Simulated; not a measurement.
Records of electronic-structure calculations.

### Core levels around V_Al in AlN (P6_3mc)

The cell holds 95 atoms: 47 Al and 48 N. Its edges and angles: a = 10.844 Å, b = 10.844 Å, c = 10.036 Å, α = 90.0°, β = 90.0°, γ = 120.0°. It derives from AlN (space group P6_3mc). Nearest the centre at fractional (0.667, 0.667, 0.500): N82 at 2.11 Å, N81 at 2.11 Å, N83 at 2.11 Å, N91 at 2.13 Å, Al85 at 3.09 Å, Al84 at 3.09 Å, Al86 at 3.09 Å, Al74 at 3.11 Å.

* method: plane-wave PAW DFT, PBE; core-level binding energies by total-energy differences with a full core hole, atom by atom
* program: unnamed code
* settings: cutoff 420 eV, 1×1×1 k-mesh, smearing width 0.01 eV, host energy dense -462.127 eV/atom, host miss at planned k 0.00493224 eV/atom, planned k 1x1x1 Gamma-centred, labelled N_a: 6, Al_b: 15, N_c: 81, Al_d: 84, N_e: 78, N_f: 66, Al_g: 14, PAW set soft 2, cell from the host's, relaxed in a run of its own
* cost: 1 run, 3.6 min in all on 4 threads of Arm Neoverse V1, shared host (the runs of this entry)
* notes: In doubt: the core-hole state may not be the lowest, which bears on core levels. The run is spin-polarised, with a total moment of 3.00 μB a cell (absolute 3.24). One k-point samples the zone, so gaps and level spacings can miss the band edges. Keep in mind: sampling at the zone centre alone can move energies of charged and open-shell states by tenths of an eV or more in cells of this size; PBE makes the gap too small and tends to spread out bound carriers.
* shift of N 1s on N82, 2.1 Å from the centre: -1.15 eV
* shift of Al 2p on Al85, 3.1 Å from the centre: -0.20 eV
* shift of N 1s on N67, 3.7 Å from the centre: +0.04 eV
* shift of Al 2p on Al15, 4.4 Å from the centre: +0.02 eV

The largest shift is -1.15 eV, on N82: a lower binding energy, as for an atom that has gained charge or whose hole is screened by the defect's electrons. Total-energy differences hold the final-state screening. The far atom is only some ångströms off, so it stands for the bulk roughly; holes see their images.

[Hosts, paths, dates, database ids (printed as entryN), source tags and the programs' standing remarks are cut or masked in the printed files.]
